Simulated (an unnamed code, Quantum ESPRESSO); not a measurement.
# Band offsets of the CdS/InP(110) superlattice, 5 + 5 layers, a = 5.831 Å, part 4 of 7

How do the band edges meet in the CdS/InP(110) superlattice, 5 + 5 layers, a = 5.831 Å?

Quantum ESPRESSO 7.5; plane-wave DFT, LDA, GBRV ultrasoft pseudopotentials; cross-check by the unnamed code with PAW datasets.

So far. Step 3 (Ground state of bulk CdS): The run needed 8 iterations to bring the estimated error under 1e-07 Ry.

## 8. Bands along a path of bulk InP

The input, b.bands.in:

```
&control
  prefix = 'b.bands'
  outdir = './out'
  pseudo_dir = './pseudo'
  calculation = 'bands'
/
&system
  ibrav = 0
  nat = 4
  ntyp = 2
  ecutwfc = 40
  ecutrho = 200
  occupations = 'smearing'
  smearing = 'fd'
  degauss = 0.002
  nbnd = 26
/
&electrons
  conv_thr = 1e-07
  mixing_beta = 0.5
  electron_maxstep = 120
/
ATOMIC_SPECIES
  In  114.8180  in_lda_v1.4.uspp.F.UPF
  P   30.9738  p_lda_v1.5.uspp.F.UPF
CELL_PARAMETERS angstrom
  5.83100000000000 0.00000000000000 0.00000000000000
  0.00000000000000 4.12313964109876 0.00000000000000
  0.00000000000000 0.00000000000000 4.12313964109876
ATOMIC_POSITIONS crystal
  In  0.000000000000 0.000000000000 0.000000000000
  P   0.250000000000 0.500000000000 0.000000000000
  In  0.500000000000 0.500000000000 0.500000000000
  P   0.750000000000 0.000000000000 0.500000000000
K_POINTS crystal_b
6
  0.0000000000 0.0000000000 0.0000000000 20
  1.0000000000 0.0000000000 0.0000000000 1
  0.0000000000 0.0000000000 0.0000000000 20
  0.5000000000 0.0000000000 0.5000000000 1
  0.0000000000 0.0000000000 0.0000000000 20
  0.0000000000 0.5000000000 0.5000000000 1
```

Run with:

```bash
cp -r out/b.save out/b.bands.save
cp out/b.xml out/b.bands.xml
OMP_NUM_THREADS=1 mpirun -n 4 pw.x -nk 4 -in b.bands.in > b.bands.out
```

Output:

```text
[banner, memory and clock lines left out]
Program PWSCF v.7.5 starts

          URL

     Atomic positions and unit cell read from directory:
     ./out/b.bands.save/

     Found identity + (  0.5000 -0.5000 -0.5000) symmetry
     This is a supercell, fractional translations are disabled
     Message from routine setup:
     using ibrav=0 with symmetry is DISCOURAGED, use correct ibrav instead

     G-vector sticks info

     bravais-lattice index     =            0
     lattice parameter (alat)  =      11.0190  a.u.
     unit-cell volume          =     668.9532 (a.u.)^3
     number of atoms/cell      =            4
     number of atomic types    =            2
     number of electrons       =        36.00
     number of Kohn-Sham states=           26
     kinetic-energy cutoff     =      40.0000  Ry
     charge density cutoff     =     200.0000  Ry
     Exchange-correlation=  SLA  PZ   NOGX NOGC
                           (   1   1   0   0   0   0   0)

     celldm(1)=  11.018993  celldm(2)=   0.000000  celldm(3)=   0.000000
     celldm(4)=   0.000000  celldm(5)=   0.000000  celldm(6)=   0.000000

     crystal axes: (cart. coord. in units of alat)
               a(1) = (   1.000000   0.000000   0.000000 )
               a(2) = (   0.000000   0.707107   0.000000 )
               a(3) = (   0.000000   0.000000   0.707107 )

     reciprocal axes: (cart. coord. in units 2 pi/alat)
               b(1) = (  1.000000  0.000000  0.000000 )
               b(2) = (  0.000000  1.414214  0.000000 )
               b(3) = (  0.000000  0.000000  1.414214 )

     PseudoPot. # 1 for In read from file:
     ./pseudo/in_lda_v1.4.uspp.F.UPF
     Pseudo is Ultrasoft + core correction, Zval = 13.0
     Generated by new atomic code, or converted to UPF format
     Using radial grid of  889 points,  6 beta functions with:
                l(1) =   0
                l(2) =   0
                l(3) =   1
                l(4) =   1
                l(5) =   2
                l(6) =   2
     Q(r) pseudized with  6 coefficients,  rinner =    1.400   1.400   1.400
                                                       1.400   1.400

     PseudoPot. # 2 for P  read from file:
     ./pseudo/p_lda_v1.5.uspp.F.UPF
     Pseudo is Ultrasoft + core correction, Zval =  5.0
     Generated by new atomic code, or converted to UPF format
     Using radial grid of  903 points,  6 beta functions with:
                l(1) =   0
                l(2) =   0
                l(3) =   1
                l(4) =   1
                l(5) =   2
                l(6) =   2
     Q(r) pseudized with  8 coefficients,  rinner =    1.300   1.300   1.300
                                                       1.300   1.300

     atomic species   valence    mass     pseudopotential
     In               13.00   114.81800     In( 1.00)
     P                 5.00    30.97380     P ( 1.00)

      8 Sym. Ops. (no inversion) found

   Cartesian axes

     site n.     atom                  positions (alat units)
         1        In     tau(   1) = (   0.0000000   0.0000000   0.0000000  )
         2        P      tau(   2) = (   0.2500000   0.3535534   0.0000000  )
         3        In     tau(   3) = (   0.5000000   0.3535534   0.3535534  )
         4        P      tau(   4) = (   0.7500000   0.0000000   0.3535534  )

     number of k points=    63  Fermi-Dirac smearing, width (Ry)=  0.0020
                       cart. coord. in units 2pi/alat
        k(    1) = (   0.0000000   0.0000000   0.0000000), wk =   0.0317460
        k(    2) = (   0.0500000   0.0000000   0.0000000), wk =   0.0317460
        k(    3) = (   0.1000000   0.0000000   0.0000000), wk =   0.0317460
        k(    4) = (   0.1500000   0.0000000   0.0000000), wk =   0.0317460
        k(    5) = (   0.2000000   0.0000000   0.0000000), wk =   0.0317460
        k(    6) = (   0.2500000   0.0000000   0.0000000), wk =   0.0317460
        k(    7) = (   0.3000000   0.0000000   0.0000000), wk =   0.0317460
        k(    8) = (   0.3500000   0.0000000   0.0000000), wk =   0.0317460
        k(    9) = (   0.4000000   0.0000000   0.0000000), wk =   0.0317460
        k(   10) = (   0.4500000   0.0000000   0.0000000), wk =   0.0317460
        k(   11) = (   0.5000000   0.0000000   0.0000000), wk =   0.0317460
        k(   12) = (   0.5500000   0.0000000   0.0000000), wk =   0.0317460
        k(   13) = (   0.6000000   0.0000000   0.0000000), wk =   0.0317460
        k(   14) = (   0.6500000   0.0000000   0.0000000), wk =   0.0317460
        k(   15) = (   0.7000000   0.0000000   0.0000000), wk =   0.0317460
        k(   16) = (   0.7500000   0.0000000   0.0000000), wk =   0.0317460
        k(   17) = (   0.8000000   0.0000000   0.0000000), wk =   0.0317460
        k(   18) = (   0.8500000   0.0000000   0.0000000), wk =   0.0317460
        k(   19) = (   0.9000000   0.0000000   0.0000000), wk =   0.0317460
        k(   20) = (   0.9500000   0.0000000   0.0000000), wk =   0.0317460
        k(   21) = (   1.0000000   0.0000000   0.0000000), wk =   0.0317460
        k(   22) = (   0.0000000   0.0000000   0.0000000), wk =   0.0317460
        k(   23) = (   0.0250000   0.0000000   0.0353553), wk =   0.0317460
        k(   24) = (   0.0500000   0.0000000   0.0707107), wk =   0.0317460
        k(   25) = (   0.0750000   0.0000000   0.1060660), wk =   0.0317460
        k(   26) = (   0.1000000   0.0000000   0.1414214), wk =   0.0317460
        k(   27) = (   0.1250000   0.0000000   0.1767767), wk =   0.0317460
        k(   28) = (   0.1500000   0.0000000   0.2121320), wk =   0.0317460
        k(   29) = (   0.1750000   0.0000000   0.2474874), wk =   0.0317460
        k(   30) = (   0.2000000   0.0000000   0.2828427), wk =   0.0317460
        k(   31) = (   0.2250000   0.0000000   0.3181981), wk =   0.0317460
        k(   32) = (   0.2500000   0.0000000   0.3535534), wk =   0.0317460
        k(   33) = (   0.2750000   0.0000000   0.3889087), wk =   0.0317460
        k(   34) = (   0.3000000   0.0000000   0.4242641), wk =   0.0317460
        k(   35) = (   0.3250000   0.0000000   0.4596194), wk =   0.0317460
        k(   36) = (   0.3500000   0.0000000   0.4949747), wk =   0.0317460
        k(   37) = (   0.3750000   0.0000000   0.5303301), wk =   0.0317460
        k(   38) = (   0.4000000   0.0000000   0.5656854), wk =   0.0317460
        k(   39) = (   0.4250000   0.0000000   0.6010408), wk =   0.0317460
        k(   40) = (   0.4500000   0.0000000   0.6363961), wk =   0.0317460
        k(   41) = (   0.4750000   0.0000000   0.6717514), wk =   0.0317460
        k(   42) = (   0.5000000   0.0000000   0.7071068), wk =   0.0317460
        k(   43) = (   0.0000000   0.0000000   0.0000000), wk =   0.0317460
[...]
13.4308  13.8061

          k = 0.4000 0.0000 0.5657 (  2855 PWs)   bands (ev):

    -7.3906  -7.3775  -7.2201  -7.2201  -7.2155  -7.2103  -7.0901  -7.0853
    -7.0852  -7.0811  -3.2144  -2.8930   1.1086   1.4850   5.2915   5.7327
     5.9852   5.9853   8.3210   8.9042  11.3009  11.6637  11.6638  11.9829
    13.5981  13.9263

          k = 0.4250 0.0000 0.6010 (  2865 PWs)   bands (ev):

    -7.3897  -7.3824  -7.2191  -7.2191  -7.2168  -7.2135  -7.0869  -7.0842
    -7.0841  -7.0817  -3.1016  -2.9120   1.0619   1.2811   5.5211   5.8070
     5.9525   5.9527   8.2954   8.6719  11.4122  11.6511  11.6511  11.8322
    13.7162  13.9512

          k = 0.4500 0.0000 0.6364 (  2871 PWs)   bands (ev):

    -7.3892  -7.3861  -7.2184  -7.2184  -7.2174  -7.2159  -7.0846  -7.0833
    -7.0832  -7.0821  -3.0130  -2.9256   1.0270   1.1272   5.7194   5.8631
     5.9289   5.9291   8.2768   8.4640  11.5210  11.6403  11.6403  11.7214
    13.7908  13.9141

          k = 0.4750 0.0000 0.6718 (  2868 PWs)   bands (ev):

    -7.3890  -7.3881  -7.2180  -7.2180  -7.2177  -7.2172  -7.0833  -7.0828
    -7.0825  -7.0822  -2.9561  -2.9337   1.0054   1.0309   5.8588   5.8982
     5.9147   5.9149   8.2655   8.3161  11.6009  11.6331  11.6331  11.6535
    13.8308  13.8648

          k = 0.5000 0.0000 0.7071 (  2916 PWs)   bands (ev):

    -7.3892  -7.3890  -7.2184  -7.2182  -7.2179  -7.2178  -7.0832  -7.0831
    -7.0826  -7.0825  -2.9365  -2.9364   0.9981   0.9982   5.9099   5.9099
     5.9101   5.9102   8.2617   8.2618  11.6305  11.6306  11.6306  11.6306
    13.8433  13.8433

          k = 0.0000 0.0000 0.0000 (  2887 PWs)   bands (ev):

    -7.4571  -7.2597  -7.2597  -7.2597  -7.1534  -7.1476  -7.1476  -7.0972
    -7.0970  -7.0586  -4.7493  -2.2451   0.9759   4.5085   4.5085   6.9320
     6.9323   6.9323   7.4718   8.5078   9.0464  10.8730  10.8730  10.8731
    15.2383  15.9752

          k = 0.0000 0.0354 0.0354 (  2861 PWs)   bands (ev):

    -7.4564  -7.2611  -7.2588  -7.2588  -7.1537  -7.1487  -7.1468  -7.0969
    -7.0965  -7.0589  -4.7393  -2.2430   0.9792   4.4894   4.4902   6.7402
     6.9053   6.9056   7.6626   8.5513   9.0856  10.8381  10.9080  10.9081
    15.2948  15.8596

          k = 0.0000 0.0707 0.0707 (  2859 PWs)   bands (ev):

    -7.4542  -7.2657  -7.2569  -7.2568  -7.1544  -7.1516  -7.1447  -7.0977
    -7.0958  -7.0602  -4.7093  -2.2367   0.9888   4.4354   4.4382   6.4052
     6.8283   6.8286   7.9929   8.6783   9.2004  10.7389  11.0098  11.0099
    15.4544  15.6056

          k = 0.0000 0.1061 0.1061 (  2855 PWs)   bands (ev):

    -7.4507  -7.2732  -7.2536  -7.2535  -7.1566  -7.1551  -7.1419  -7.0987
    -7.0947  -7.0622  -4.6596  -2.2270   1.0040   4.3551   4.3596   6.0461
     6.7090   6.7093   8.3413   8.8801   9.3830  10.5896  11.1704  11.1705
    15.2859  15.4601

          k = 0.0000 0.1414 0.1414 (  2851 PWs)   bands (ev):

    -7.4462  -7.2832  -7.2491  -7.2491  -7.1628  -7.1556  -7.1384  -7.1006
    -7.0932  -7.0647  -4.5906  -2.2147   1.0237   4.2599   4.2644   5.6808
     6.5578   6.5581   8.6855   9.1452   9.6229  10.4069  11.3797  11.3798
    14.9246  15.0020

          k = 0.0000 0.1768 0.1768 (  2851 PWs)   bands (ev):

    -7.4409  -7.2952  -7.2437  -7.2436  -7.1701  -7.1560  -7.1346  -7.1031
    -7.0912  -7.0677  -4.5030  -2.2009   1.0463   4.1607   4.1629   5.3138
     6.3849   6.3852   9.0138   9.4618   9.9076  10.2058  11.6277  11.6278
    14.4809  14.5367

          k = 0.0000 0.2121 0.2121 (  2847 PWs)   bands (ev):

    -7.4353  -7.3088  -7.2372  -7.2371  -7.1775  -7.1564  -7.1305  -7.1061
    -7.0890  -7.0709  -4.3975  -2.1870   1.0696   4.0651   4.0671   4.9467
     6.1993   6.1996   9.3137   9.8182   9.9988  10.2238  11.9058  11.9059
    13.9548  14.1361

          k = 0.0000 0.2475 0.2475 (  2857 PWs)   bands (ev):

    -7.4301  -7.3235  -7.2299  -7.2299  -7.1848  -7.1567  -7.1266  -7.1095
    -7.0865  -7.0745  -4.2749  -2.1744   1.0915   3.9795   3.9868   4.5804
     6.0082   6.0085   9.5659   9.7987  10.2016  10.5545  12.2074  12.2075
    13.4388  13.7396

          k = 0.0000 0.2828 0.2828 (  2863 PWs)   bands (ev):

    -7.4259  -7.3387  -7.2219  -7.2219  -7.1906  -7.1569  -7.1231  -7.1137
    -7.0836  -7.0776  -4.1362  -2.1643   1.1094   3.9129   3.9256   4.2155
     5.8171   5.8174   9.5796   9.7850  10.5926  10.8737  12.5273  12.5274
    12.9530  13.3733

          k = 0.0000 0.3182 0.3182 (  2845 PWs)   bands (ev):

    -7.4229  -7.3542  -7.2132  -7.2131  -7.1945  -7.1569  -7.1205  -7.1178
    -7.0807  -7.0799  -3.9825  -2.1578   1.1212   3.8529   3.8708   3.8873
     5.6306   5.6309   9.4000   9.9007  10.9440  11.1311  12.5447  12.8619
    12.8620  13.0875

          k = 0.0000 0.3536 0.3536 (  2851 PWs)   bands (ev):

    -7.4218  -7.3696  -7.2048  -7.2047  -7.1957  -7.1568  -7.1225  -7.1194
    -7.0806  -7.0778  -3.8154  -2.1556   1.1253   3.4938   3.8563   3.8742
     5.4520   5.4523   9.2303   9.9390  11.1127  11.2375  12.3571  12.9716
    13.2084  13.2085

          k = 0.0000 0.3889 0.3889 (  2861 PWs)   bands (ev):

    -7.4229  -7.3844  -7.1960  -7.1959  -7.1944  -7.1569  -7.1271  -7.1204
    -7.0799  -7.0748  -3.6364  -2.1578   1.1212   3.1397   3.8707   3.8873
     5.2841   5.2844   9.0771   9.9036  10.9441  11.1311  12.5446  13.0875
    13.5646  13.5648

          k = 0.0000 0.4243 0.4243 (  2871 PWs)   bands (ev):

    -7.4259  -7.3984  -7.1907  -7.1875  -7.1874  -7.1569  -7.1317  -7.1230
    -7.0777  -7.0722  -3.4477  -2.1643   1.1095   2.7929   3.9128   3.9256
     5.1291   5.1294   8.9422   9.8137  10.5927  10.8736  12.9529  13.3734
    13.9290  13.9291

          k = 0.0000 0.4596 0.4596 (  2857 PWs)   bands (ev):

    -7.4301  -7.4112  -7.1848  -7.1792  -7.1791  -7.1567  -7.1361  -7.1265
    -7.0746  -7.0692  -3.2522  -2.1744   1.0916   2.4565   3.9793   3.9869
     4.9887   4.9890   8.8265   9.6915  10.2017  10.5544  13.4387  13.7397
    14.2997  14.2999

          k = 0.0000 0.4950 0.4950 (  2851 PWs)   bands (ev):

    -7.4353  -7.4228  -7.1775  -7.1716  -7.1715  -7.1564  -7.1403  -7.1304
    -7.0710  -7.0667  -3.0537  -2.1870   1.0697   2.1345   4.0650   4.0672
     4.8644   4.8647   8.7303   9.5560   9.8183  10.2237  13.9547  14.1362
    14.6520  14.6747

          k = 0.0000 0.5303 0.5303 (  2843 PWs)   bands (ev):

    -7.4410  -7.4330  -7.1701  -7.1645  -7.1644  -7.1560  -7.1439  -7.1345
    -7.0678  -7.0643  -2.8573  -2.2009   1.0464   1.8325   4.1607   4.1628
     4.7575   4.7578   8.6534   9.4216   9.4619   9.9076  14.4808  14.5368
    14.9662  15.0505

          k = 0.0000 0.5657 0.5657 (  2835 PWs)   bands (ev):

    -7.4462  -7.4413  -7.1628  -7.1584  -7.1583  -7.1555  -7.1473  -7.1383
    -7.0648  -7.0622  -2.6703  -2.2147   1.0238   1.5584   4.2599   4.2641
     4.6687   4.6690   8.5949   9.1453   9.2984   9.6228  14.9248  15.0019
    15.2723  15.4216

          k = 0.0000 0.6010 0.6010 (  2831 PWs)   bands (ev):

    -7.4508  -7.4480  -7.1566  -7.1551  -7.1535  -7.1534  -7.1497  -7.1419
    -7.0623  -7.0607  -2.5026  -2.2270   1.0042   1.3223   4.3552   4.3594
     4.5989   4.5992   8.5534   8.8802   9.1939   9.3830  15.2860  15.5000
    15.5493  15.7770

          k = 0.0000 0.6364 0.6364 (  2847 PWs)   bands (ev):

    -7.4542  -7.4532  -7.1544  -7.1518  -7.1517  -7.1503  -7.1501  -7.1447
    -7.0603  -7.0596  -2.3667  -2.2368   0.9889   1.1371   4.4354   4.4379
     4.5487   4.5490   8.5268   8.6784   9.1140   9.2004  15.6058  15.7743
    15.9463  16.0949

          k = 0.0000 0.6718 0.6718 (  2854 PWs)   bands (ev):

    -7.4564  -7.4562  -7.1537  -7.1528  -7.1488  -7.1483  -7.1480  -7.1468
    -7.0592  -7.0589  -2.2768  -2.2430   0.9794   1.0176   4.4894   4.4900
     4.5184   4.5187   8.5124   8.5514   9.0637   9.0856  15.8598  15.9231
    16.2872  16.3326

          k = 0.0000 0.7071 0.7071 (  2856 PWs)   bands (ev):

    -7.4572  -7.4572  -7.1535  -7.1531  -7.1479  -7.1476  -7.1476  -7.1472
    -7.0589  -7.0586  -2.2451  -2.2451   0.9759   0.9762   4.5082   4.5082
     4.5085   4.5086   8.5079   8.5079   9.0464   9.0465  15.9755  15.9755
    16.4247  16.4248

     XML data file, pseudopotentials, collected wavefunctions

```

Read from the output:

| Property | Result |
| --- | --- |
| valence top, on the run's zero | 6.932 eV |
| conduction bottom, on the run's zero | 7.472 eV |
| gap by band count | 0.5394 eV |

Band numbers count within the set of bands kept for display; the cell holds two formula units, so the X point along 001 folds onto the zone centre. The electronic bands at the labelled points (eV, zero at the Fermi level, which the smearing puts inside the gap; v1 is the highest filled band, c1 the lowest empty one):

```tsv
point	v4	v3	v2	v1	c1	c2	c3	c4
L	-1.31	-1.31	-1.31	-1.31	1.04	1.04	4.41	4.41
halfway	-3.13	-2.11	-0.88	-0.88	1.34	2.11	3.99	4.38
Γ	-2.71	-0.29	-0.29	-0.29	0.25	1.29	1.83	3.65
halfway	-3.36	-3.34	-1.77	-1.77	2.01	2.72	3.89	4.02
X	-2.71	-2.71	-2.71	-2.71	1.29	1.29	1.83	1.83
```

## 9. Electrostatic potential of bulk InP

The input, b.pot.in:

```
&inputpp
  prefix = 'b'
  outdir = './out'
  filplot = 'b.pot.dat'
  plot_num = 11
/
```

Run with:

```bash
OMP_NUM_THREADS=1 mpirun -n 4 pp.x -in b.pot.in > b.pot.out
```

## 10. Planar and running averages of bulk InP

The input, b.avg.in:

```
1
b.pot.dat
1.0
40
3
7.7916046953
```

Run with:

```bash
OMP_NUM_THREADS=1 average.x < b.avg.in > b.avg.out
```

Numbers from this step:

```
average.x's running mean over the crystal, on the run's own zero                  : 2.367 eV
mean potential by an exact Fourier window over the crystal, on the run's own zero : 2.367 eV
```

(Continued in part 5 of 7.)

[Logs are printed without paths, hosts, clocks, repeated set-up lines and the standing remarks that a program may print on its own settings, such as how far it seeks lower states.]

[Hosts, paths, dates, database ids (printed as entryN), source tags and the programs' standing remarks are cut or masked in the printed files.]

[Maps of the electrostatic potential energy from the unnamed code leave out the sawtooth potential of an applied field or a dipole correction, so their vacuum need not be flat; planar profiles and work functions include it.]
